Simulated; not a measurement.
# 1T-SiTe2 monolayer in a perpendicular field

What dipole does a perpendicular field induce in the 1T-SiTe2 monolayer? A positive field points along +c.

Main program and level: unnamed code; plane-wave DFT, PBE-D3(BJ), built-in PAW (set soft_1); PAW set soft_1.

Most raw output is cut from this account.

## Step 1: Starting point

The cell holds 3 atoms: 2 Te and 1 Si. Cell: a = 3.423 Å, b = 3.423 Å, c = 36.421 Å, α = 90.0°, β = 90.0°, γ = 120.0°. Vacuum lies along c.

## Step 2: Relaxation

The starting cell is a guess, so the in-plane lattice and the atoms are relaxed first, with the slab cut off from its images along the normal.

The input, input.yaml:

```yaml
crystal:
  lattice:
    - [3.422597, 0.0, 0.0]
    - [-1.7112985, 2.9640559489, 0.0]
    - [0.0, 0.0, 36.4206452122]
  atoms:
    - { symbol: Te, position: [0.6666666667, 0.3333333333, 0.462649684] }
    - { symbol: Si, position: [0.0, 0.0, 0.5] }
    - { symbol: Te, position: [0.3333333333, 0.6666666667, 0.537350316] }
  periodic: [true, true, false]
kpoints:
  mp_grid: { grid: [12, 12, 1] }
hamiltonian:
  xc: pbe
  dispersion: d3bj
  pseudopotentials: { kind: paw, paw: { folder: soft_1 } }
scf:
  occupations: { method: fermi_dirac, width: 0.05 }
  convergence: { dr2_threshold: 1.0e-09 }
relax:
  f_tol: 0.004
  max_steps: 90
  cell: {}
output:
  write_potential: true
  write_density: true
  volumetric_format: npy
```

Launch:

```sh
$ dft run input.yaml --threads 2 --pin off --max-ram 3072MiB --backend cpu --events-out ev --progress --plain --runs-dir out
```

Elapsed: 40 s, on 2 threads of Intel Xeon Platinum 8259CL at 2.50GHz (Skylake/Cascade Lake), shared host; peak memory 0.74 GiB.

The steps of the relaxation:

```tsv
step	energy less that of the first step (eV)	largest force component (eV/Å)	volume (Å³)
1	0.0000	6.1647	369.48
2	-1.7915	1.9777	377.05
3	-2.4741	0.8142	414.40
4	-2.6103	0.1939	434.79
5	-2.6216	0.0266	442.60
6	-2.6219	0.0023	443.87
7*	-2.6238	0.0029	443.87
```

Relaxation steps marked * repeat the geometry before them on a plane-wave basis chosen anew for their cell, so energy and pressure can jump there.

Forces are held to the 12 operations that the run works with; a distortion that breaks them can't arise in this run.

```tsv
cell as run	before	after	change
a (Å)	3.423	3.751	+9.6 %
b (Å)	3.423	3.751	+9.6 %
```

The atoms that moved most (Å, along periodic axes as changes of fractional coordinates times the final cell, across vacuum about the mean position):

```tsv
atom	dx	dy	dz	length
Te3	0.000	0.000	0.264	0.264
Te1	0.000	0.000	-0.264	0.264
```

The relaxed structure:

```xyz
3
Lattice="3.7513 0.0000 0.0000 -1.8757 3.2488 0.0000 0.0000 0.0000 36.4206" Properties=species:S:1:pos:R:3
Te    1.8757    1.0829   16.5858
Si    0.0000    0.0000   18.2103
Te    0.0000    2.1658   19.8349
```

Numbers from this step:

* energy at zero smearing: -14596.6907 eV

The lattice constant a goes from 3.423 to 3.751 Å.

## Step 3: Single point, field 0

A sawtooth potential applies the field, turning back in the middle of the vacuum. With the dipole correction the typed value is the field outside the slab. The induced dipole is small, so the SCF threshold is tight.

The cell differs from the one that the last finished run ended in (c 36.421 → 21.249 Å).

The input, input.yaml:

```yaml
crystal:
  lattice:
    - [3.7513444187, 0.0, 0.0]
    - [-1.8756722094, 3.248759565, 0.0]
    - [0.0, 0.0, 21.2490833743]
  atoms:
    - { symbol: Te, position: [0.6666666667, 0.3333333333, 0.4235476816] }
    - { symbol: Si, position: [0.0, 0.0, 0.5] }
    - { symbol: Te, position: [0.3333333333, 0.6666666667, 0.5764523184] }
kpoints:
  mp_grid: { grid: [18, 18, 1] }
  band_path:
    path: [[0, 0, 0], [0.5, 0, 0], [0.33333333, 0.33333333, 0], [0, 0, 0]]
    npoints: 16
hamiltonian:
  xc: pbe
  dispersion: d3bj
  pseudopotentials: { kind: paw, paw: { folder: soft_1 } }
scf:
  occupations: { method: fermi_dirac, width: 0.02585 }
  convergence: { dr2_threshold: 1.0e-10 }
efield:
  axis: 3
  dipole_correction: true
  ramp_position: 0.97
  ramp_width: 0.06
  amplitude: 0
output:
  dos: { projected: true, e_range: [-6, 5] }
  write_potential: true
  write_density: true
  volumetric_format: npy
  elf: true
```

It took 19 s on 2 threads; peak memory 0.62 GiB.

Numbers from this step:

```
energy at zero smearing   : -14596.6919 eV
work function, upper face : 4.775 eV
dipole along the normal   : 2.61e-6 e·Å
```

Running mean over a fixed 2.5 Å (it still follows the layers) of the planar mean; the ramp of the sawtooth is left out. The electron's electrostatic potential energy less the Fermi level by z:

z (Å), electron's electrostatic potential energy less the Fermi level (eV) and a bar from the least value:
```
      3.0       4.78 ##############################
      3.5       4.78 ##############################
      4.0       4.77 ##############################
      4.5       4.77 ##############################
      5.0       4.77 ##############################
      5.5       4.76 ##############################
      6.0       4.71 ##############################
      6.5       4.51 #############################
      7.0       3.69 ###########################
      7.5       1.75 #####################
      8.0      -0.29 ###############
      8.5      -2.45 #########
      9.0      -4.21 ####
      9.5      -5.51 
     10.0      -5.61 
     10.5      -5.61 
     11.0      -5.56 
     11.5      -5.67 
     12.0      -4.99 ##
     12.5      -3.34 #######
     13.0      -1.40 ############
     13.5       0.74 ##################
     14.0       2.80 ########################
     14.5       4.24 ############################
     15.0       4.64 ##############################
     15.5       4.74 ##############################
     16.0       4.77 ##############################
     16.5       4.77 ##############################
     17.0       4.77 ##############################
     17.5       4.78 ##############################
     18.0       4.78 ##############################
```

The density of states has structure finer than the step of the table below, so its rows give means over 0.2 eV, whole bins alone (the curve runs from -6 to 1.99 eV). Peaks (eV: height): -3.24: 4.26, -2.00: 3.97, -1.86: 4.13, -1.70: 3.06, -1.51: 5.98, -1.40: 4.82, -0.87: 4.49.

Table of density of states by energy, zero at the Fermi level; means over each step:

```tsv
energy (eV)	density of states (states/eV a cell)
-5.8	0
-5.6	0.00738
-5.4	0.997
-5.2	1.35
-5.0	1.93
-4.8	1.13
-4.6	0.836
-4.4	1.10
-4.2	1.16
-4.0	1.38
-3.8	1.69
-3.6	1.60
-3.4	2.05
-3.2	3.23
-3.0	2.16
-2.8	1.67
-2.6	1.30
-2.4	1.12
-2.2	1.11
-2.0	2.48
-1.8	2.65
-1.6	2.64
-1.4	3.67
-1.2	1.91
-1.0	1.91
-0.8	2.51
-0.6	2.02
-0.4	1.47
-0.2	1.47
0.0	1.38
0.2	1.24
0.4	0.695
0.6	1.20
0.8	1.59
1.0	0.971
1.2	0.775
1.4	0.730
1.6	0.618
1.8	0.621
```

Projected DOS per atom over height of the atomic layer and energy from the Fermi level. Layers: Te Si Te from below.

Ten even steps from '_' (0.00 states/eV) to '@' (1.55 states/eV), each cell a mean:
```
......
......
......
--::--
......
--..--
==..==
**__**
++..++
@@::@@
##::##
--::--
::::::
======
**==**
------
::::::
::::::
::::::
--==--
......
______
```
Columns: height of the atomic layer (Å) from 9 to 12.2; rows upwards: energy from the Fermi level (eV) from -5.96 to 1.96.

The electronic bands at the labelled points (eV, zero at the Fermi level):

```tsv
point	band 15	band 16	band 17	band 18	band 19	band 20	band 21	band 22
Γ	-0.52	-0.52	0.07	0.07	1.46	3.19	3.32	3.32
halfway	-2.61	-2.02	-1.52	0.00	0.88	3.56	4.19	4.21
M	-3.05	-2.76	-1.55	-0.52	-0.46	2.86	3.61	4.25
halfway	-3.99	-3.29	-1.51	-1.43	0.64	3.56	3.67	4.66
K	-4.56	-4.42	-1.49	-1.49	0.59	4.02	4.02	4.57
halfway	-3.74	-2.12	-1.46	-0.87	1.68	3.14	4.42	4.55
Γ	-0.52	-0.52	0.07	0.07	1.46	3.19	3.32	3.32
```

Valence density in the ca plane at fractional y = 0.000, with atoms of Si within 0.2 Å of it. It is the smooth field of the valence electrons, not physical close to the nuclei.

Values in e/Å³, 6 rows by 16 columns, each cell a mean:
```
0.00 0.00 0.00 0.00 0.00 0.01 0.04 0.15 0.31 0.31 0.15 0.04 0.01 0.00 0.00 0.00
0.00 0.00 0.00 0.00 0.00 0.01 0.10 0.24 0.28 0.28 0.24 0.10 0.01 0.00 0.00 0.00
0.00 0.00 0.00 0.00 0.00 0.02 0.18 0.37 0.19 0.19 0.37 0.18 0.02 0.00 0.00 0.00
0.00 0.00 0.00 0.00 0.00 0.02 0.16 0.34 0.21 0.21 0.34 0.16 0.02 0.00 0.00 0.00
0.00 0.00 0.00 0.00 0.00 0.01 0.08 0.20 0.32 0.32 0.20 0.08 0.01 0.00 0.00 0.00
0.00 0.00 0.00 0.00 0.00 0.01 0.03 0.14 0.27 0.27 0.14 0.03 0.01 0.00 0.00 0.00
```
Columns run along c (16.0 Å, from fractional 0.09 to 0.84 of the cell), rows up along a (3.8 Å). Atoms in or near the plane, at fractional coordinates: Si at (0.50, 0.00).

Electrostatic potential energy in the ca plane at fractional y = 0.000, with atoms of Si within 0.2 Å of it. With pseudopotentials it is smooth inside the atoms' cores, unlike the true potential.

Values in eV, 6 rows by 16 columns, each cell a mean:
```
  4   4   4   4   4   4   3   0 -18 -18   0   3   4   4   4   4
  4   4   4   4   4   4   2  -1  -5  -5  -1   2   4   4   4   4
  4   4   4   4   4   4  -1  -7   0   0  -7  -1   4   4   4   4
  4   4   4   4   4   4   0  -5   0   0  -5   0   4   4   4   4
  4   4   4   4   4   4   2   0 -10 -10   0   2   4   4   4   4
  4   4   4   4   4   4   3   0 -18 -18   0   3   4   4   4   4
```
Columns run along c (16.0 Å, from fractional 0.09 to 0.84 of the cell; values clipped at the 3rd and 97th percentile), rows up along a (3.8 Å). Atoms in or near the plane, at fractional coordinates: Si at (0.50, 0.00).

ELF in the ca plane at fractional y = 0.000, with atoms of Si within 0.2 Å of it. It is the smooth field of the valence electrons, not physical close to the nuclei.

Ten even steps from '0' (0.00) to '9' (0.72), each cell a mean:
```
00000000000000000001258666774100000000000000
00000000000000001223469978985432100000000000
00000000000000024677788888887776531000000000
00000000000000247998777544677789853100000000
00000000000001258998776422577789974100000000
00000000000000258998777423677789963100000000
00000000000000135788788766787788642000000000
00000000000000012345679988986554310000000000
00000000000000000112369766884211000000000000
00000000000000000000257576673100000000000000
```
Columns run along c (16.0 Å, from fractional 0.09 to 0.84 of the cell), rows up along a (3.8 Å). Atoms in or near the plane, at fractional coordinates: Si at (0.50, 0.00).

The work function of the upper face is 4.78 eV.

## Step 4: Single point, field 0.1 V/Å

Edit input.yaml of step 3 so:

```diff
@@ -24,7 +24,6 @@
   dipole_correction: true
-  ramp_position: 0.97
-  ramp_width: 0.06
-  amplitude: 0
+  ramp_position: 0.9567
+  ramp_width: 0.0866
+  amplitude: 0.1
 output:
-  dos: { projected: true, e_range: [-6, 5] }
   write_potential: true
@@ -32,2 +31 @@
   volumetric_format: npy
-  elf: true
```

Run time: 19 s. Hardware: 2 threads; peak memory 0.57 GiB; 37 s of CPU time.

The dipole is 0.0402 e·Å.

## Step 5: Atoms held, field -0.1 V/Å

Edit input.yaml of step 4 so:

```diff
@@ -26,3 +26,3 @@
   ramp_width: 0.0866
-  amplitude: 0.1
+  amplitude: -0.1
 output:
```

It took 19 s on 2 threads; peak memory 0.59 GiB.

The dipole is -0.0402 e·Å.

## Step 6: Response, atoms held

This step: plane-wave DFT, PBE-D3(BJ), built-in PAW (set soft_1); response to a field along the normal, atoms held; PAW set soft_1.

The dipoles give the slope, and the difference of two potentials shows where the field is screened.

This step gave:

* equivalent conductor thickness p/(ε₀AE): 5.966 Å
* distance between the outer atoms: 3.249 Å

Dipole of the cell against applied field:

```tsv
applied field (V/Å)	dipole of the cell (e·Å)
-0.1000	-0.0402
0.0000	2.6e-6
0.1000	0.0402
```

Local field over the applied field, running mean. From the potentials at -0.1 and 0.1 V/Å; running mean over 2.5 Å. The local field over applied field by z:

```tsv
z (Å)	local field over applied field
4.13	0.999
4.57	0.997
5.02	0.991
5.46	0.978
5.90	0.949
6.35	0.890
6.79	0.786
7.23	0.645
7.67	0.490
8.12	0.334
8.56	0.192
9.00	0.0896
9.44	0.0447
9.89	0.0283
10.33	0.0152
10.92	0.0152
11.36	0.0283
11.80	0.0447
12.25	0.0896
12.69	0.192
13.13	0.334
13.58	0.490
14.02	0.645
14.46	0.786
14.90	0.890
15.35	0.949
15.79	0.978
16.23	0.991
16.67	0.997
17.12	0.999
```

Electrons, planar mean, per unit field. Induced electron density against z:

z (Å), induced electron density (e/Å³ per V/Å) and a bar from the least value:
```
     4.13    0.00001 ###############
     4.43    0.00001 ###############
     4.87    0.00003 ###############
     5.16    0.00005 ###############
     5.61    0.00014 ################
     5.90    0.00025 ################
     6.20    0.00044 #################
     6.64    0.00097 ###################
     6.94    0.00158 ######################
     7.23    0.00238 #########################
     7.67    0.00342 ##############################
     7.97    0.00320 #############################
     8.41    0.00123 ####################
     8.71    0.00085 ###################
     9.00    0.00083 ###################
     9.44    0.00044 #################
     9.74    0.00002 ###############
    10.03   -0.00087 ###########
    10.48   -0.00056 #############
    10.77    0.00056 #################
    11.21    0.00087 ###################
    11.51   -0.00002 ###############
    11.80   -0.00044 #############
    12.25   -0.00083 ###########
    12.54   -0.00085 ###########
    12.84   -0.00123 ##########
    13.28   -0.00320 #
    13.58   -0.00342 
    14.02   -0.00238 #####
    14.31   -0.00158 ########
    14.61   -0.00097 ###########
    15.05   -0.00044 #############
    15.35   -0.00025 ##############
    15.64   -0.00014 ##############
    16.08   -0.00005 ###############
    16.38   -0.00003 ###############
    16.82   -0.00001 ###############
    17.12   -0.00001 ###############
```

By hand: between -0.1 and 0.1 V/Å the dipole changes by 0.08036 e·Å, a slope of 0.4018 e·Å²/V. A perfect conductor of thickness t has p = ε₀AEt, so t = 180.95 × 0.4018 / 12.187 = 5.97 Å (e/ε₀ = 180.95 V·Å, A in Å²).

The induced dipole is that of a conductor 5.97 Å thick.

## Step 7: What came out

```json
{
  "gap without field": "none",
  "work function, upper face": "4.78 eV",
  "equivalent conductor thickness, atoms held": "5.97 Å"
}
```

What this shows: The induced dipole equals that of a perfect conductor 5.97 Å thick, while the outer atoms lie 3.25 Å apart. There is no gap over 0.03 eV, with or without the field. Spin-orbit coupling is left out, which matters for the bands of elements this heavy.

[Logs are printed without paths, hosts, clocks, repeated set-up lines and the standing remarks that a program may print on its own settings, such as how far it seeks lower states.]

[Hosts, paths, dates, database ids (printed as entryN), source tags and the programs' standing remarks are cut or masked in the printed files.]

[Maps of the electrostatic potential energy from the program leave out the sawtooth potential of an applied field or a dipole correction, so their vacuum need not be flat; planar profiles and work functions include it.]

[The density of states shown here was stored with 400 of the rows of the run's finer table, so its peaks can read low, often by over a quarter, or be missed, and its means over a window can be off by a tenth or more.]
